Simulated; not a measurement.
# Barriers and T(E) in SiC/MgB2, part 5 of 5

Aim: where the metal's Fermi level sits in the semiconductor's gap in SiC/MgB2, and what the stack passes. The semiconductor is SiC zinc blende(111), undoped, with its far face capped by hydrogen, and the metal is MgB2 AlB2(0001), in direct contact. After relaxation the nearest pair at the metal is Mg–Si at 3.01 Å, at a slant. The common net has a side of 3.097 Å, which strains the semiconductor by +0.0 % and the metal by +0.9 %, against typed lattice constants near PBE's. The first steps treat the bulk crystals alone.

PBE DFT, plane waves, PAW files (the session's first sound run).

So far. Step 7 (T(E) from the semiconductor into the metal, atomic …): The semiconductor's channels close between -0.50 and +0.90 eV. In the worse lead the potential repeats within 18 meV, which the program lets pass.

### 9. The first cell with another functional, cutoff 500 eV

This step: r2SCAN DFT, plane waves, PAW files; ballistic transmission by layer matching between semi-infinite leads.

System of this step: SiC/MgB2. The cell holds 49 atoms: 13 C, 13 Si, 8 Mg, 14 B and 1 H. Its edges and angles: a = 3.097 Å, b = 3.097 Å, c = 87.097 Å, α = 90.0°, β = 90.0°, γ = 120.0°. Regions: left electrode, 20 atoms (10 C and 10 Si); barrier, 6 atoms (3 C and 3 Si); right electrode, 22 atoms (8 Mg and 14 B). Vacuum lies along c.

r2SCAN opens the gap somewhat, so the first cell is run again with it to see how the barriers share the change.

The input, input.yaml:

```yaml
crystal:
  lattice:
    - [3.097, 0.0, 0.0]
    - [-1.5485, 2.6820806755, 0.0]
    - [0.0, 0.0, 87.0974358551]
  atoms:
    - { symbol: C, position: [0.66666667, 0.33333333, 0.1733690533] }
    - { symbol: Si, position: [0.0, 0.0, 0.1806265498] }
    - { symbol: C, position: [0.0, 0.0, 0.2024017384] }
    - { symbol: Si, position: [0.33333333, 0.66666667, 0.2096592349] }
    - { symbol: C, position: [0.33333333, 0.66666667, 0.2314344236] }
    - { symbol: Si, position: [0.66666667, 0.33333333, 0.2386919201] }
    - { symbol: C, position: [0.66666667, 0.33333333, 0.2604671087] }
    - { symbol: Si, position: [0.0, 0.0, 0.2677246052] }
    - { symbol: C, position: [0.0, 0.0, 0.2894997938] }
    - { symbol: Si, position: [0.33333333, 0.66666667, 0.2967572903] }
    - { symbol: C, position: [0.33333333, 0.66666667, 0.318532479] }
    - { symbol: Si, position: [0.66666667, 0.33333333, 0.3257899755] }
    - { symbol: C, position: [0.66666667, 0.33333333, 0.3475651641] }
    - { symbol: Si, position: [0.0, 0.0, 0.3548226606] }
    - { symbol: C, position: [0.0, 0.0, 0.3765978492] }
    - { symbol: Si, position: [0.33333333, 0.66666667, 0.3838553457] }
    - { symbol: C, position: [0.33333333, 0.66666667, 0.4056305343] }
    - { symbol: Si, position: [0.66666667, 0.33333333, 0.4128880308] }
    - { symbol: C, position: [0.66666667, 0.33333333, 0.4346514232] }
    - { symbol: Si, position: [0.0, 0.0, 0.4419142092] }
    - { symbol: C, position: [0.0, 0.0, 0.4636779303] }
    - { symbol: Si, position: [0.33333333, 0.66666667, 0.4709414983] }
    - { symbol: C, position: [0.33333333, 0.66666667, 0.4927112631] }
    - { symbol: Si, position: [0.66666667, 0.33333333, 0.4999541969] }
    - { symbol: C, position: [0.66666667, 0.33333333, 0.5217042485] }
    - { symbol: Si, position: [0.0, 0.0, 0.5292875275] }
    - { symbol: Mg, position: [0.33333333, 0.66666667, 0.5570749195] }
    - { symbol: B, position: [0.66666667, 0.33333333, 0.5771103094] }
    - { symbol: B, position: [0.0, 0.0, 0.5772389184] }
    - { symbol: Mg, position: [0.33333333, 0.66666667, 0.5972029525] }
    - { symbol: B, position: [0.66666667, 0.33333333, 0.6173744131] }
    - { symbol: B, position: [0.0, 0.0, 0.6173744131] }
    - { symbol: Mg, position: [0.33333333, 0.66666667, 0.6375458738] }
    - { symbol: B, position: [0.66666667, 0.33333333, 0.6577173344] }
    - { symbol: B, position: [0.0, 0.0, 0.6577173344] }
    - { symbol: Mg, position: [0.33333333, 0.66666667, 0.6778887951] }
    - { symbol: B, position: [0.66666667, 0.33333333, 0.6980602558] }
    - { symbol: B, position: [0.0, 0.0, 0.6980602558] }
    - { symbol: Mg, position: [0.33333333, 0.66666667, 0.7182317164] }
    - { symbol: B, position: [0.66666667, 0.33333333, 0.7384031771] }
    - { symbol: B, position: [0.0, 0.0, 0.7384031771] }
    - { symbol: Mg, position: [0.33333333, 0.66666667, 0.7585746377] }
    - { symbol: B, position: [0.66666667, 0.33333333, 0.7787460984] }
    - { symbol: B, position: [0.0, 0.0, 0.7787460984] }
    - { symbol: Mg, position: [0.33333333, 0.66666667, 0.7989175591] }
    - { symbol: B, position: [0.66666667, 0.33333333, 0.8190890197] }
    - { symbol: B, position: [0.0, 0.0, 0.8190890197] }
    - { symbol: Mg, position: [0.33333333, 0.66666667, 0.8392604804] }
    - { symbol: H, position: [0.66666667, 0.33333333, 0.1607395196] }
kpoints:
  mp_grid: { grid: [12, 12, 1] }
scf:
  occupations: { method: fermi_dirac, width: 0.1 }
  max_iter: 150
hamiltonian:
  xc: r2scan
efield:
  axis: 3
  dipole_correction: true
output:
  transmission:
    kmesh: [18, 18]
    e_range: [-2.5, 2.5]
    de: 0.05
    leads: [[8, 10], [36, 39]]
  dos: { projected: true, e_range: [-6, 5], de: 0.05 }
  write_potential: true
  write_density: true
  volumetric_format: npy
```

On the command line:

```
> dft run input.yaml --threads 4 --pin off --max-ram 12288MiB --backend cpu --events-out ev --progress --plain --runs-dir out
```

Numbers of over 12 decimals in the logs are rounded to 6 here.

Log:

```text
[...]
Crystal: 49 atoms, lattice volume = 723.466 Å³
Basis set: ecut = 500 eV, 18485 PW (Γ), exchange–correlation on 96×96×2560 points (64 copies of the dense FFT grid, shifted against one another)
Bands: 163, of which v1, the nominal top of the filled ones, is band 114 counted from 1 (113 counted from 0)
Symmetry: 6 space group operations
[...]
k-points: 19 of 144 (time reversal used)
[...]
SCF iter   1: F=—  HF=-29208.117637 eV  |F-HF|=—  |Δ(HF+E_count)|=         —  Δρ=5.83e-3  dr2=2.06e0  dr2_τ=3.92e0  ethr=1.77e-3  p=-0.079 e·Å  D=-1.99e-2 V/Å  ΔV_dip=1.73 eV  dr2_dipole=1.87e-1  V_vac-E_F(+/−)=3.71/1.98 eV  ⟨swp⟩=8.5  Hψ=16406  notcnv=0  defer=428
[...]
SCF iter  17: F=-29208.991993 eV  HF=-29208.991993 eV  |F-HF|=2.52e-8  |Δ(HF+E_count)|=   1.73e-8  Δρ=1.33e-6  dr2=4.59e-8  dr2_τ=2.73e-10  ethr=4.41e-11  p=-0.023 e·Å  D=-5.80e-3 V/Å  ΔV_dip=0.51 eV  dr2_dipole=1.53e-10  V_vac-E_F(+/−)=4.35/3.85 eV  ⟨swp⟩=24.2  Hψ=20607  notcnv=0
SCF 1 converged in 17 iterations: F = -29208.991993 eV  dr2 = 4.59e-8
[...]
transmission: 174 of 1739 steps passed
transmission: 350 of 1739 steps passed
[...]
transmission: 1739 of 1739 steps passed
[...]
SCF converged after 17 iterations
Free energy (F): -29208.991993 eV
[...]
Internal energy: -29208.815627 eV  (E = F + TS)
E sigma→0 (E₀):  -29208.903810 eV
Entropy (-TS):   -0.176366 eV (-3.599 meV/atom)
Fermi energy:    5.187155 eV
Dipole field:    D = -0.005811 V/Å  (p = -0.023233 e·Å, saw-weighted, corrected)
Work function:   Φ+ = 4.3530 eV   Φ− = 3.8468 eV
[...]
--- Band table (eV; the first three rows and the last of 19) ---
  k-point 0: bands = [... 110 lower, 5.8903, 5.8903, 5.9484, 5.9484, 7.5861, 8.1910, 8.7875, 8.8582, ... 45 higher]
  k-point 1: bands = [... 110 lower, 5.3966, 5.4952, 5.5753, 5.6315, 7.6880, 8.2883, 8.9164, 8.9575, ... 45 higher]
  k-point 2: bands = [... 110 lower, 4.7214, 4.8146, 4.8894, 4.9420, 7.9935, 8.5614, 9.2317, 9.2821, ... 45 higher]
  k-point 18: bands = [... 110 lower, 3.9365, 4.2862, 4.5494, 4.8518, 5.2908, 5.5004, 6.0785, 6.2128, ... 45 higher]
--- Transmission ---
  basis      : 85 plane waves across, 47 finite elements along
  points     : 37, standing for a mesh of 18 x 18
[...]
channels       : 0.000000e0 a spin
[...]
slowest decay  : 0.1567 /Å at (0.0000, 0.0000)
[...]
channels       : 7.901235e-1 a spin
[...]
slowest decay  : 0.1191 /Å at (0.3333, 0.1111)
  junction   : crystal 0 to crystal 1, 31.54 to 59.34 Å
    transmission   : 0.000000e0 a spin
[...]
```

Elapsed: 5 min, on 4 threads of Intel Xeon Platinum 8488C (Sapphire Rapids), shared host; peak memory 6 GiB.

Numbers from this step:

| Quantity | Value |
| --- | --- |
| free energy | -29208.9920 eV |
| Fermi energy | 5.187 eV |
| potential step in the lower lead | 9.2 meV |
| potential step in the upper lead | 19.6 meV |
| work function, upper face | 4.353 eV |
| work function, lower face | 3.847 eV |
| dipole moment | -0.02323 e·Å |
| dipole field | -0.005811 V/Å |

One spin. The transmission, zone mean by energy, zero at the Fermi level:

energy (eV), transmission, zone mean and a bar:
```
   -2.400      0.331 ##############################
   -2.200      0.287 ##########################
   -2.000      0.229 #####################
   -1.800      0.191 #################
   -1.600      0.109 ##########
   -1.400      0.039 ####
   -1.200      0.007 #
   -1.000      0.004 
   -0.800      0.000 
   -0.600      0.000 
   -0.400      0.000 
   -0.200      0.000 
    0.000      0.000 
    0.200      0.000 
    0.400      0.000 
    0.600      0.000 
    0.800      0.000 
    1.000      0.000 
    1.200      0.000 
    1.400      0.010 #
    1.600      0.052 #####
    1.800      0.107 ##########
    2.000      0.158 ##############
    2.200      0.177 ################
    2.400      0.236 #####################
```

One spin. Open channels, zone mean against energy, zero at the Fermi level:

| energy (eV) | lower lead | upper lead |
| --- | --- | --- |
| -2.400 | 1.65 | 1.06 |
| -2.200 | 1.52 | 1.06 |
| -2.000 | 1.41 | 0.994 |
| -1.800 | 1.32 | 0.892 |
| -1.600 | 1.05 | 0.855 |
| -1.400 | 0.769 | 0.818 |
| -1.200 | 0.583 | 0.781 |
| -1.000 | 0.435 | 0.846 |
| -0.800 | 0.287 | 0.846 |
| -0.600 | 0.120 | 0.790 |
| -0.400 | 0 | 0.790 |
| -0.200 | 0 | 0.790 |
| 0.000 | 0 | 0.790 |
| 0.200 | 0 | 0.698 |
| 0.400 | 0 | 0.657 |
| 0.600 | 0 | 0.620 |
| 0.800 | 0 | 0.540 |
| 1.000 | 0 | 0.596 |
| 1.200 | 0 | 0.577 |
| 1.400 | 0.0278 | 0.577 |
| 1.600 | 0.0648 | 0.596 |
| 1.800 | 0.120 | 0.633 |
| 2.000 | 0.176 | 0.620 |
| 2.200 | 0.213 | 0.679 |
| 2.400 | 0.306 | 0.716 |

Projected DOS an atom over height of the atomic layer and energy from the Fermi level. Layers: H C Si C Si C Si C Si C Si C Si C Si C Si C Si C Si C Si C Si C Si Mg B2 Mg B2 Mg B2 Mg B2 Mg B2 Mg B2 Mg B2 Mg; projections on atoms miss part of the total, and the computed bands can run out at the top of the range; a column is the mean of 3 neighbouring layers, the last of those left over.

Ten even steps from '_' (0.000 states/eV) to '@' (0.636 states/eV), each cell a mean:
```
--==++==++==++--==..::::::..
::::--::--::--::--........::
..::::..::..::..--..........
__..............::..........
__..............::..::......
________________::....__....
________________......__....
__________________....__....
____________________..__....
__________________..::..::--
________________....--::----
......::..::..--**----::----
::==--++--++--====::==::==::
==%%++%%++%%**%%++::++::++--
++@@**@@**@@**@@++--**--**--
++@@**@@##@@**@@**--++::++--
++@@##@@##@@##@@**::==::==::
==@@##%%##%%##%%**::==::==::
==##++##++**++**++::--::--::
++++++**++**==**++::--::--::
++====++++++==**++::--..--::
======++========--..::..::..
```
Columns: height of the atomic layer (Å) from 14.9 to 71.3 (not evenly spaced); rows upwards: energy from the Fermi level (eV) from -6 to 5.

The semiconductor's channels close between -0.55 and +1.25 eV. In the worse lead the potential repeats within 20 meV, which the program lets pass.

### 10. A repeat with changed settings

This step: PBE DFT, plane waves, PAW files; ballistic transmission by layer matching between semi-infinite leads; changed: basis.ecutwfc = "300 eV".

It is meant to test whether the cutoff is converged. Where the input is shown as a difference, that is against the step before, not the twin.

input.yaml: that of step 9 with these lines changed.

```diff
@@ -61,3 +61,3 @@
 hamiltonian:
-  xc: r2scan
+  xc: pbe
 efield:
@@ -75 +75,3 @@
   volumetric_format: npy
+basis:
+  ecutwfc: "300 eV"
```

Log:

```text
Warning: basis.ecutwfc = 300 eV is below the records' recommended 420 eV, and the density's cutoff is lower with it unless basis.ecutrho_ratio is high enough to keep the records' density cutoff: compare with a run at a higher cutoff
[...]
Crystal: 49 atoms, lattice volume = 723.466 Å³
Basis set: ecut = 300 eV, 8761 PW (Γ)
Bands: 163, of which v1, the nominal top of the filled ones, is band 114 counted from 1 (113 counted from 0)
Symmetry: 6 space group operations
[...]
k-points: 19 of 144 (time reversal used)
[...]
SCF iter   1: F=—  HF=-29121.451660 eV  |F-HF|=—  |Δ(HF+E_count)|=         —  Δρ=5.40e-3  dr2=3.41e0  ethr=1.77e-3  p=-0.079 e·Å  D=-1.99e-2 V/Å  ΔV_dip=1.73 eV  dr2_dipole=8.00e-1  V_vac-E_F(+/−)=3.70/1.97 eV  ⟨swp⟩=8.3  Hψ=16176  notcnv=0  defer=358
[...]
SCF iter  16: F=-29121.367821 eV  HF=-29121.367821 eV  |F-HF|=1.64e-8  |Δ(HF+E_count)|=   2.47e-9  Δρ=7.54e-7  dr2=2.05e-8  ethr=4.41e-11  p=-0.025 e·Å  D=-6.28e-3 V/Å  ΔV_dip=0.55 eV  dr2_dipole=5.89e-10  V_vac-E_F(+/−)=4.25/3.71 eV  ⟨swp⟩=24.7  Hψ=17301  notcnv=0
SCF 1 converged in 16 iterations: F = -29121.367821 eV  dr2 = 2.05e-8
[...]
transmission: 211 of 2109 steps passed
transmission: 422 of 2109 steps passed
[...]
transmission: 2109 of 2109 steps passed
[...]
SCF converged after 16 iterations
Free energy (F): -29121.367821 eV
[...]
Internal energy: -29121.178911 eV  (E = F + TS)
E sigma→0 (E₀):  -29121.273366 eV
Entropy (-TS):   -0.188909 eV (-3.855 meV/atom)
Fermi energy:    5.251763 eV
Dipole field:    D = -0.006267 V/Å  (p = -0.025055 e·Å, saw-weighted, corrected)
Work function:   Φ+ = 4.2520 eV   Φ− = 3.7062 eV
[...]
--- Band table (eV; the first three rows and the last of 19) ---
  k-point 0: bands = [... 110 lower, 5.9254, 5.9254, 5.9742, 5.9742, 7.3404, 7.9508, 8.2172, 8.5665, ... 45 higher]
  k-point 1: bands = [... 110 lower, 5.4652, 5.5579, 5.6340, 5.6836, 7.4409, 8.0468, 8.3423, 8.6667, ... 45 higher]
  k-point 2: bands = [... 110 lower, 4.8369, 4.9251, 4.9972, 5.0442, 7.7413, 8.3140, 8.6978, 8.9416, ... 45 higher]
  k-point 18: bands = [... 110 lower, 4.0746, 4.4178, 4.6570, 4.9453, 5.3603, 5.5509, 6.1067, 6.2321, ... 45 higher]
--- Transmission ---
  basis      : 55 plane waves across, 57 finite elements along
  points     : 37, standing for a mesh of 18 x 18
[...]
channels       : 0.000000e0 a spin
[...]
slowest decay  : 0.1586 /Å at (0.0000, 0.0000)
[...]
channels       : 7.901235e-1 a spin
[...]
slowest decay  : 0.1149 /Å at (0.3333, 0.1111)
  junction   : crystal 0 to crystal 1, 31.54 to 59.34 Å
    transmission   : 0.000000e0 a spin
[...]
```

Wall time 2.1 min (4 threads); peak memory 2.6 GiB; 7.3 min of CPU time.

This number moved little. The mean transmission between -2.50 and +2.50 eV is 0.101 against 0.103 in the twin: a change of -2 %, at 0.68 times the CPU time.

The two runs compared:

| quantity | this run | sound run | difference |
| --- | --- | --- | --- |
| free energy (eV) | -29121.37 | -29124.09 | 2.72 |
| Fermi energy (eV) | 5.2518 | 5.2455 | 0.00629 |
| potential step in the lower lead (meV) | 12.2 | 12.3 | -0.100 |
| potential step in the upper lead (meV) | 17.9 | 18 | -0.100 |
| work function, upper face (eV) | 4.2520 | 4.2542 | -0.00217 |
| work function, lower face (eV) | 3.7062 | 3.6933 | 0.0129 |
| dipole moment (e·Å) | -0.025055 | -0.025750 | 6.9e-4 |
| dipole field (V/Å) | -0.0062668 | -0.0064405 | 1.7e-4 |

### 11. What came out

```json
{
  "valence edge of the semiconductor lead against the Fermi level, 6 planes": "-0.50 eV",
  "conduction edge of the semiconductor lead against the Fermi level, 6 planes": "+0.95 eV",
  "valence edge of the semiconductor lead against the Fermi level, 10 planes": "-0.50 eV",
  "conduction edge of the semiconductor lead against the Fermi level, 10 planes": "+0.90 eV",
  "valence edge of the semiconductor lead against the Fermi level, 14 planes": "-0.50 eV",
  "conduction edge of the semiconductor lead against the Fermi level, 14 planes": "+0.90 eV",
  "valence edge of the semiconductor lead against the Fermi level, r2SCAN": "-0.55 eV",
  "conduction edge of the semiconductor lead against the Fermi level, r2SCAN": "+1.25 eV"
}
```

In words: The metal's Fermi level lies in the gap of the semiconductor, 0.95 eV under the first conduction channel and 0.50 eV over the last valence one, as read in the lead, away from the contact; bands can bend on the way there. The edges are read from the typed mesh and energy grid, to 0.05 eV at best. Adding 8 atomic planes to the layer under the metal moves the conduction edge by -0.05 eV, about one grid step or less. r2SCAN moves the edges to -0.55 and +1.25 eV, 1.80 eV apart on the grid against 1.45 eV. The semiconductor is undoped and only a few nanometres thick, with its far face capped by hydrogen. A semilocal functional narrows gaps, and the two barriers add up to the gap, so their sum is too small. No spin-orbit coupling, phonons, disorder or image charges enter; the interfaces are ordered, one cell wide and lattice-matched by strain. Semilocal gaps are too small, which can bring a band edge of the barrier nearer to the Fermi level than it is.

[Logs are printed without paths, hosts, clocks, repeated set-up lines and the standing remarks that a program may print on its own settings, such as how far it seeks lower states.]

[Hosts, paths, dates, database ids (printed as entryN), source tags and the programs' standing remarks are cut or masked in the printed files.]
